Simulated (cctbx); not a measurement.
**Diagnosing a refinement**

Cell a = 6.3020 Å, b = 6.3020 Å, c = 11.6600 Å, α = 90.00°, β = 90.00°, γ = 90.00°; space group I4/mcm (no. 140).

The data are simulated with cctbx, not measured: Ga Kα, λ = 1.3414 Å, to d = 0.83 Å, 80 % of the full sphere, strongest reflection 70000 counts, noise from counting, a 3 % proportional error and a noise floor of 4 counts (s.d.); no absorption.

An anisotropic refinement with weights 1/σ² prints:

```text
Rint 0.024, 128 unique reflections to 0.84 A
cycle     R1     wR2    GooF  max shift (A)
   1  0.0585  0.1966  14.027   0.00156
   2  0.0578  0.1881  13.424   0.00002
final R1 0.0578 wR2 0.1881 GooF 13.424  parameters 10  data/parameter 12.8
atom        x        y        z      Ueq    occ   su(xyz)  su(Uiso or U11)
Nb1    0.00000  0.00000  0.00000   0.0033  1.000  0.00000  0.0014
Nb2    0.66864  0.16864  0.13821   0.0041  1.000  0.00017  0.0012
Ti1    0.50000  0.50000  0.25000   0.0024  1.000  0.00000  0.0022
difference map: max 11.55 min -1.42 rms 0.72
Q1    0.1218  0.3782  0.5000    8   11.60  2.46 A from Nb2
Q2    0.1910  0.3090  0.1363   16    3.01  0.20 A from Nb2
Q3    0.0000  0.0000  0.0000    4    1.65  0.00 A from Nb1
Q4    0.0688  0.4312  0.3973   16    1.22  1.68 A from Nb2
Q5    0.0000  0.5000  0.2500    4    1.02  1.99 A from Nb2
Q6    0.0000  0.5000  0.0268    8    0.85  1.99 A from Nb2
```

Q: Accept it or mend it, and why?

Mend it. The fault: an atom left out, C at (0.1222, 0.6222, 0). Against the right model at the same level, R1 goes from 0.0059 to 0.0578 and GooF from 0.99 to 13.42 and the top difference peak, 11.6 e/Å³, lies 2.46 Å from Nb2. Q1 is the missing atom. With scattering power missing, scale and phases suffer, so peaks may also grow on the heavy atoms.

The compound is TiNb5C2. The right model at the same level gives:

```text
Rint 0.024, 128 unique reflections to 0.84 A
cycle     R1     wR2    GooF  max shift (A)
   1  0.0123  0.0402   2.920   0.00802
   2  0.0059  0.0136   0.990   0.00001
final R1 0.0059 wR2 0.0136 GooF 0.990  parameters 14  data/parameter 9.1
atom        x        y        z      Ueq    occ   su(xyz)  su(Uiso or U11)
Nb1    0.00000  0.00000  0.00000   0.0053  1.000  0.00000  0.0001
Nb2    0.66882  0.16882  0.13831   0.0057  1.000  0.00001  0.0001
Ti1    0.50000  0.50000  0.25000   0.0062  1.000  0.00000  0.0002
C1     0.12190  0.62190  0.00000   0.0078  1.000  0.00026  0.0006
difference map: max 0.31 min -0.22 rms 0.07
Q1    0.0636  0.1408  0.5000   16    0.33  0.97 A from Nb1
Q2    0.1569  0.2154  0.5000   16    0.24  1.05 A from C1
Q3    0.0000  0.5000  0.1218    8    0.23  1.52 A from Nb2
Q4    0.0377  0.4623  0.0000    8    0.21  1.14 A from C1
Q5    0.0544  0.4456  0.2842   16    0.20  1.82 A from Nb2
Q6    0.0000  0.5000  0.2500    4    0.20  1.99 A from Nb2
```

The model is made up (kin elements in a known structure type, no relaxation), so it says nothing on whether the phase exists.

What the underlying runs cost (cctbx, TiNb5C2), all on 1 thread of Arm Neoverse V1, shared host:

| run | wall time |
| --- | --- |
| refinement | 0.54 s |
| refinement (altered settings) | 0.52 s |

[Middle refinement cycles are left out of these outputs.]

[Logs are printed without paths, hosts, clocks, repeated set-up lines and the standing remarks that a program may print on its own settings, such as how far it seeks lower states.]
